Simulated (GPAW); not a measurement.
**A GW chain in GPAW: CaBr2 (1T monolayer)**

How does a plane-wave GW calculation on CaBr2 (1T monolayer) run from the first input to the gap?

Method: LDA and many-body steps on it, plane waves, in GPAW 26.7.0.

### Step 1. Set-up

The cell holds 3 atoms: 1 Ca and 2 Br. Its edges and angles: a = 4.229 Å, b = 4.229 Å, c = 14.400 Å, α = 90.0°, β = 90.0°, γ = 120.0°. Vacuum lies along c.

Coordinates:

```cif
data_structure
_symmetry_space_group_name_H-M 'P 1'
_symmetry_Int_Tables_number 1
_cell_length_a 4.2294
_cell_length_b 4.2294
_cell_length_c 14.4000
_cell_angle_alpha 90.000
_cell_angle_beta 90.000
_cell_angle_gamma 120.000
_cell_volume 223.08
loop_
_atom_site_label
_atom_site_type_symbol
_atom_site_fract_x
_atom_site_fract_y
_atom_site_fract_z
_atom_site_occupancy
Ca1 Ca 0.00000 0.00000 0.50000 1
Br2 Br 0.33333 0.66667 0.61934 1
Br3 Br 0.66667 0.33333 0.38066 1
```

The start is a generated structure, not a measured one.

### Step 2. Relaxation

This step: GPAW 26.7.0; DFT, LDA, plane waves, PAW.

A relaxation at this level of theory: leftover forces would pass straight into the levels.

run.py reads:

```python
import json
import numpy as np
from gpaw.mpi import world
from ase import Atoms
from ase.constraints import FixSymmetry
from ase.filters import FrechetCellFilter
from ase.optimize import BFGS
from gpaw import GPAW, PW, FermiDirac

atoms = Atoms(['Ca', 'Br', 'Br'],
    cell=[[4.2294018400, 0.0000000000, 0.0000000000],
      [-2.1147009200, 3.6627694363, 0.0000000000],
      [0.0000000000, 0.0000000000, 14.4000000000]],
    scaled_positions=[[0.0000000000, 0.0000000000, 0.5000000000],
      [0.3333333333, 0.6666666667, 0.6193449170],
      [0.6666666667, 0.3333333333, 0.3806550830]],
    pbc=(True, True, False))
atoms.set_constraint(FixSymmetry(atoms))
atoms.calc = GPAW(mode=PW(550),
    xc='LDA',
    kpts={'size': (6, 6, 1), 'gamma': True},
    occupations=FermiDirac(0.02),
    convergence={'density': 1e-5},
    txt='relax.txt')
steps = []
opt = BFGS(FrechetCellFilter(atoms, mask=[1, 1, 0, 0, 0, 1]), logfile='bfgs.log')
opt.attach(lambda: steps.append([atoms.get_potential_energy(), atoms.cell[:], atoms.positions.copy(), atoms.get_forces()]))
converged = opt.run(fmax=0.03, steps=50)
res = {'converged': bool(converged), 'steps': steps, 'cell': atoms.cell[:], 'frac': atoms.get_scaled_positions()}

if world.rank == 0:
    with open('result.json', 'w') as f:
        json.dump(res, f, default=lambda x: x.tolist())
```

Launch:

```sh
> mpirun -n 4 gpaw python run.py
```

Numbers of over 12 decimals in the logs are rounded to 6 here.

What it wrote:

```text
Step     Time          Energy          fmax
BFGS:    0       -12.456266        0.834676
BFGS:    1       -12.490606        0.776547
BFGS:    2       -12.647170        0.323502
[...]
BFGS:    8       -12.666841        0.039472
BFGS:    9       -12.667205        0.011054
```

It took 42 s on 4 MPI ranks of Arm Neoverse V1, shared host; peak memory 1 GiB.

The steps of the relaxation:

```
step  energy less that of the first step (eV)  largest force (eV/Å)
   1                                   0.0000                0.8347
   2                                  -0.0343                0.7765
   3                                  -0.1909                0.1872
   4                                  -0.2056                0.1053
   5                                  -0.2063                0.0591
   6                                  -0.2066                0.0462
   7                                  -0.2078                0.0047
   8                                  -0.2092                0.0247
   9                                  -0.2106                0.0276
  10                                  -0.2109                0.0111
```

The atoms that moved most (Å):

```
atom     dx     dy      dz  length
 Br3  0.000  0.000   0.170   0.170
 Br2  0.000  0.000  -0.170   0.170
```

Final coordinates:

```cif
data_structure
_symmetry_space_group_name_H-M 'P 1'
_symmetry_Int_Tables_number 1
_cell_length_a 4.1200
_cell_length_b 4.1200
_cell_length_c 14.4000
_cell_angle_alpha 90.000
_cell_angle_beta 90.000
_cell_angle_gamma 120.000
_cell_volume 211.69
loop_
_atom_site_label
_atom_site_type_symbol
_atom_site_fract_x
_atom_site_fract_y
_atom_site_fract_z
_atom_site_occupancy
Ca1 Ca 0.00000 0.00000 0.50000 1
Br2 Br 0.33333 0.66667 0.60757 1
Br3 Br 0.66667 0.33333 0.39243 1
```

### Step 3. Ground state

The ground-state density comes first.

run.py reads:

```python
import json
import numpy as np
from gpaw.mpi import world
from ase import Atoms
from gpaw import GPAW, PW, FermiDirac

atoms = Atoms(['Ca', 'Br', 'Br'],
    cell=[[4.1200207999, 0.0000000000, 0.0000000000],
      [-2.0600104000, 3.5680426769, 0.0000000000],
      [0.0000000000, 0.0000000000, 14.4000000000]],
    scaled_positions=[[0.0000000000, 0.0000000000, 0.5000000000],
      [0.3333333333, 0.6666666667, 0.6075713735],
      [0.6666666667, 0.3333333333, 0.3924286265]],
    pbc=(True, True, False))
calc = GPAW(mode=PW(450),
    xc='LDA',
    kpts={'size': (9, 9, 1), 'gamma': True},
    occupations=FermiDirac(0.001),
    nbands=-7,
    convergence={'density': 1e-6, 'bands': -3},
    maxiter=100,
    txt='gs.txt')
atoms.calc = calc
res = {'energy': atoms.get_potential_energy()}
kpts = calc.get_ibz_k_points()
res['kpts'] = kpts
res['eigenvalues'] = [calc.get_eigenvalues(kpt=k) for k in range(len(kpts))]
res['n_electrons'] = calc.get_number_of_electrons()
calc.write('gs.gpw')

if world.rank == 0:
    with open('result.json', 'w') as f:
        json.dump(res, f, default=lambda x: x.tolist())
```

Launch:

```sh
> mpirun -n 4 gpaw python run.py
```

What it wrote:

```text
__  _  _
 | _ |_)|_||  |
 |__||  | ||/\| - 26.7.0

Input parameters:
  mode=PW(ecut=450.000000),
  convergence={'density': 1e-06, 'bands': -3},
  kpts=MonkhorstPack(size=(9, 9, 1), gamma=True),
  maxiter=100,
  nbands=-7,
  occupations=Occupations(name='fermi-dirac', width=0.001, fixmagmom=False),
  xc=XC(name='LDA')
  [... matrices ...]
Diagonalizing LCAO Hamiltonian
Converting LCAO to pw mode

         Br

       Ca
             Br

Atoms  # Å, Bohr magnetons
|   | symbol |         x |        y |        z |    initial magnetic moments |
| 0 |     Ca |  0.000000 | 0.000000 | 7.200000 | ( 0.0000,  0.0000,  0.0000) |
| 1 |     Br | -0.000000 | 2.378695 | 8.749028 | ( 0.0000,  0.0000,  0.0000) |
| 2 |     Br |  2.060010 | 1.189348 | 5.650972 | ( 0.0000,  0.0000,  0.0000) |

Unit cell  # Å
| periodic |         x |        y |         z |   lengths |     angles |
|      yes |  4.120021 | 0.000000 |  0.000000 |  4.120021 |  90.000000 |
|      yes | -2.060010 | 3.568043 |  0.000000 |  4.120021 |  90.000000 |
|       no |  0.000000 | 0.000000 | 14.400000 | 14.400000 | 120.000000 |

Number of symmetries: 12
Symmetry operations  # r_c * U_cc + t_c -> r_c
|    | kind |            matrix            |
|  0 |  σ   |  1, 1, 0,  0,-1, 0,  0, 0, 1 |
|  1 |  S6  |  1, 1, 0, -1, 0, 0,  0, 0,-1 |
|  2 |  E   |  1, 0, 0,  0, 1, 0,  0, 0, 1 |
|  3 |  C2  |  1, 0, 0, -1,-1, 0,  0, 0,-1 |
|  4 |  C2  |  0, 1, 0,  1, 0, 0,  0, 0,-1 |
|  5 |  C3  |  0, 1, 0, -1,-1, 0,  0, 0, 1 |
|  6 |  S6  |  0,-1, 0,  1, 1, 0,  0, 0,-1 |
|  7 |  σ   |  0,-1, 0, -1, 0, 0,  0, 0, 1 |
|  8 |  σ   | -1, 0, 0,  1, 1, 0,  0, 0, 1 |
|  9 |  i   | -1, 0, 0,  0,-1, 0,  0, 0,-1 |
| 10 |  C3  | -1,-1, 0,  1, 0, 0,  0, 0, 1 |
| 11 |  C2  | -1,-1, 0,  0, 1, 0,  0, 0,-1 |

BZ-sampling:
  Number of BZ points: 81
  Number of IBZ points: 12

  Monkhorst-Pack size: [9, 9, 1]
  Monkhorst-Pack shift: [0, 0, 0]

K-points  # in reciprocal-cell coordinates
|     |                                coordinates |     weight |
|   0 | (  0.00000000,   0.00000000,   0.00000000) | 0.01234568 |
|   1 | (  0.11111111,   0.00000000,   0.00000000) | 0.07407407 |
|   2 | (  0.22222222,  -0.11111111,   0.00000000) | 0.07407407 |
|   3 | (  0.22222222,   0.00000000,   0.00000000) | 0.07407407 |
|   4 | (  0.33333333,  -0.11111111,   0.00000000) | 0.14814815 |
|   5 | (  0.33333333,   0.00000000,   0.00000000) | 0.07407407 |
|   6 | (  0.33333333,   0.33333333,   0.00000000) | 0.02469136 |
|   7 | (  0.44444444,  -0.22222222,   0.00000000) | 0.07407407 |
|   8 | (  0.44444444,  -0.11111111,   0.00000000) | 0.14814815 |
|   9 | (  0.44444444,   0.00000000,   0.00000000) | 0.07407407 |
| ... |                                            |            |
|  11 | (  0.44444444,   0.44444444,   0.00000000) | 0.07407407 |

Plane wave coefficients: 4623
Cutoff: 450.000000 eV

Spin-components: 1 (collinear spins)
Bands:           19
Projectors:      15
Spin-degeneracy: 2
Datatype:        complex128

  Storage: CPU
  Wave functions: 16_572_864 bytes (4_143_216 per core)
  Projectors: 19_189_632 bytes (4_797_408 per core)
  [... matrices ...]
Parallelization:
  kpt:    4
  domain: 1
  band:   1

Density:
  Valence electrons: 24.0
  Components: 1
  Grid points: [21 21 72]
  Charge: 0.0  # |e|

Potential:
  Grid points: [21 21 72]

species:
  Ca:
    name:    Calcium
    Z:       20.0
    valence: 10
    core:    10
    charge:  0.0  # [|e|]
    compensation charges:
      type: gauss
      rc: 0.37  # [Å]
      lmax: 2
    cutoffs:
      filter: 2.10  # [Å]
      core: 1.17  # [Å]
    projectors
    | kind |    occ | energy [eV] | rcut [Å] |
    |   3s |  2.000 |     -46.826 |    1.175 |
    |   4s |  2.000 |      -3.864 |    1.175 |
    |   3p |  6.000 |     -27.986 |    1.154 |
    |    p |        |      -0.774 |    1.154 |
    |    d |        |       0.000 |    0.937 |

    Using partial waves for Ca as LCAO basis

  Br:
    name:    Bromine
    Z:       35.0
    valence: 7
    core:    28
    charge:  0.0  # [|e|]
    compensation charges:
      type: gauss
      rc: 0.35  # [Å]
      lmax: 2
    cutoffs:
      filter: 1.98  # [Å]
      core: 2.38  # [Å]
    projectors
    | kind |    occ | energy [eV] | rcut [Å] |
    |   4s |  2.000 |     -20.306 |    1.111 |
    |   4p |  5.000 |      -8.003 |    1.111 |
    |    s |        |       6.906 |    1.111 |
    |    p |        |      19.208 |    1.111 |
    |    d |        |       0.000 |    1.111 |

    Using partial waves for Br as LCAO basis

Reference energy: -160091.501631  # eV

eigensolver:
  PPCG
  Converge bands: -3
  niter=2

density mixing:
  MSR1-Mixer
  Pratt-step length: 0.05
  Maximum mixing coefficient: 0.75
  Old densities: 10
  SVD Regularization: 0.005
  Good broyden scale: 1.0
  Trust region scale: 1.0
  Backstep threshold: 4.0
  History deletion threshold: 6.0
  Fourier metric: weight=20.0, sigma=0.015

occupation numbers:
  Fermi-Dirac:
    width: 0.0010  # eV

poisson solver:
  ecut: 3600.000000  # eV

xc functional:
  name: None

Initialization done in: 0.800 s

convergence criteria:
- Maximum integral of absolute [dens]ity change: 1e-06 electrons / valence electron
- Maximum [total energy] change in last 3 cyles: 0.0005 eV / valence electron
- Maximum integral of absolute [eigenst]ate change: 4e-08 eV^2 / valence electron
maximum number of iterations: 100

SCF iterations
|iter     |     time |      energy | eigst |  dens |
|iter:   1|  |  -12.642809 | +1.50 |       |
|iter:   2|  |  -12.723921 | +0.43 | -1.32 |
|iter:   3|  |  -12.679571 | -0.41 | -1.36 |
|iter:   4|  |  -12.672015 | -1.01 | -1.64 |
|iter:   5|  |  -12.661684 | -1.61 | -1.85 |
|iter:   6|  |  -12.654890 | -1.51 | -2.12 |
|iter:   7|  |  -12.654635c| -2.28 | -2.71 |
|iter:   8|  |  -12.654596c| -2.93 | -3.16 |
|iter:   9|  |  -12.654596c| -3.61 | -4.19 |
|iter:  10|  |  -12.654596c| -4.27 | -4.76 |
|iter:  11|  |  -12.654596c| -4.94 | -5.56 |
|iter:  12|  |  -12.654596c| -5.65 | -6.11c|
|iter:  13|  |  -12.654596c| -6.35 | -6.78c|
|iter:  14|  |  -12.654596c| -6.94 | -7.57c|
|iter:  15|  |  -12.654596c| -7.50c| -8.11c|

Converged in 15 steps
SCF loop duration: 7.100 s (0.473 s/step)
Energy contributions relative to reference atoms: (reference = -160091.501631)
  [... matrices ...]
Energy contributions:
  Kinetic:          17.760115
  Coulomb:         -15.631642
  Zero:             -0.690714
  External:          0.000000
  Xc:              -14.092356
  Entropy:          -0.000000
  Spinorbit:         0.000000
  ----------------------------
  Free energy:     -12.654596
  Extrapolated:    -12.654596

dipole moment: (-6.818987, -11.810833, -0.000020)  # |e|*Ang

Fermi level: -1.460
Eigenvalues  # (at kpt = [0.000, 0.000, 0.000])
| band index |      eig [eV] | occ [0-2] |
|          0 |       -42.130 |     2.000 |
|        ... |               |           |
|          4 |       -17.122 |     2.000 |
|          5 |       -16.711 |     2.000 |
|          6 |        -6.048 |     2.000 |
|          7 |        -4.901 |     2.000 |
|          8 |        -4.901 |     2.000 |
|          9 |        -4.370 |     2.000 |
|         10 |        -4.093 |     2.000 |
|         11 |        -4.093 |     2.000 |
|         12 |         1.134 |     0.000 |
|         13 |         1.537 |     0.000 |
|         14 |         1.537 |     0.000 |
|         15 |         1.969 |     0.000 |
|         16 |         2.381 |     0.000 |
|         17 |         3.044 |     0.000 |
|         18 |         3.050 |     0.000 |

Gap: 4.760 eV
Transition (v -> c):
  (s=0, k=0, n=11, [0.00, 0.00, 0.00]) -> (s=0, k=9, n=12, [0.44, 0.00, 0.00])
Direct/indirect transitions are different
Direct gap: 5.187 eV
Transition at: (s=0, k=5, n=11, [0.33, 0.00, 0.00])
vacuum-level: 3.628  # V
# Writing to gs.gpw (mode='')
  [... matrices ...]
```

Elapsed: 9.6 s, on 4 MPI ranks; peak memory 0.74 GiB.

This step gave:

```yaml
total_energy: -12.65 eV
gap: 4.760 eV
k_of_the_valence_top: 0, 0, 0
k_of_the_conduction_bottom: 0.4444, 0, 0
least_direct_gap: 5.187 eV
```

The gap is indirect, with the least direct gap 0.43 eV higher.

### Step 4. Empty states on the mesh, 6×6×1 mesh, 353 bands

The sums over transitions need many empty states on a uniform mesh; this step solves for them.

run.py reads:

```python
import json
import numpy as np
from gpaw.mpi import world
from gpaw import GPAW

calc = GPAW('gs.gpw').fixed_density(kpts={'size': (6, 6, 1), 'gamma': True},
    parallel={'domain': 1, 'band': 1},
    txt='nscf.txt')
calc.diagonalize_full_hamiltonian(nbands=353)
calc.write('full.gpw', mode='all')
res = {}
kpts = calc.get_ibz_k_points()
res['kpts'] = kpts
res['eigenvalues'] = [calc.get_eigenvalues(kpt=k) for k in range(len(kpts))]
res['n_electrons'] = calc.get_number_of_electrons()

if world.rank == 0:
    with open('result.json', 'w') as f:
        json.dump(res, f, default=lambda x: x.tolist())
```

Launch:

```sh
> mpirun -n 4 gpaw python run.py
```

What it wrote:

```text
Diagonalizing LCAO Hamiltonian
Converting LCAO to pw mode
convergence criteria:
- Maximum integral of absolute [eigenst]ate change: 4e-08 eV^2 / valence electron
maximum number of iterations: 100

SCF iterations
|iter     |     time |      energy | eigst |  dens |
|iter:   1|  |             | +1.53 |       |
|iter:   2|  |             | +0.41 |       |
|iter:   3|  |             | -0.46 |       |
[...]
|iter:  17|  |             | -6.99 |       |
|iter:  18|  |             | -7.34 |       |
|iter:  19|  |             | -7.60c|       |
SCF steps: 19
  __  _  _
 | _ |_)|_||  |
 |__||  | ||/\| - 26.7.0

Input parameters:
  mode=PW(ecut=450.000000),
  convergence={'density': 1e-06, 'bands': -3},
  gpts=array([21, 21, 72]),
  kpts=MonkhorstPack(size=(6, 6, 1), gamma=True),
  maxiter=100,
  nbands=19,
  occupations=Occupations(name='fermi-dirac', width=0.001, fixmagmom=False),
  parallel={'domain': 1, 'band': 1},
  xc=XC(name='LDA')
Matrix size: 4543x4543
# Writing to full.gpw (mode='all')
  [... matrices ...]

timing:  # [seconds]
  Total: 161.336  # ━━━━━━━━━━━━━━━━━━━━━━━━━━━━━━━━━━━━━━━━━━━━━━━━━━━━━━━━━
```

Run time: 2.8 min. Hardware: 4 MPI ranks; peak memory 6.8 GiB.

This step gave:

| Property | Result |
| --- | --- |
| gap | 4.741 eV |
| k of the valence top | 0, 0, 0 |
| k of the conduction bottom | 0.5, 0.5, 0 |
| least direct gap | 5.187 eV |
| k points computed | 7 |
| lowest point of the top converged band, above the valence top | 80.7924 eV |

On this mesh the gap is 4.741 eV.

[end of part 1 of 2]

[Paths, hosts, dates, memory and timing lines, banners, echoed tables and standing remarks are left out of the program output.]

[Logs are printed without paths, hosts, clocks, repeated set-up lines and the standing remarks that a program may print on its own settings, such as how far it seeks lower states.]

[Runs of the session that timed out or met a known fault of the program may be left out.]

[Hosts, paths, dates, database ids (printed as entryN), source tags and the programs' standing remarks are cut or masked in the printed files.]
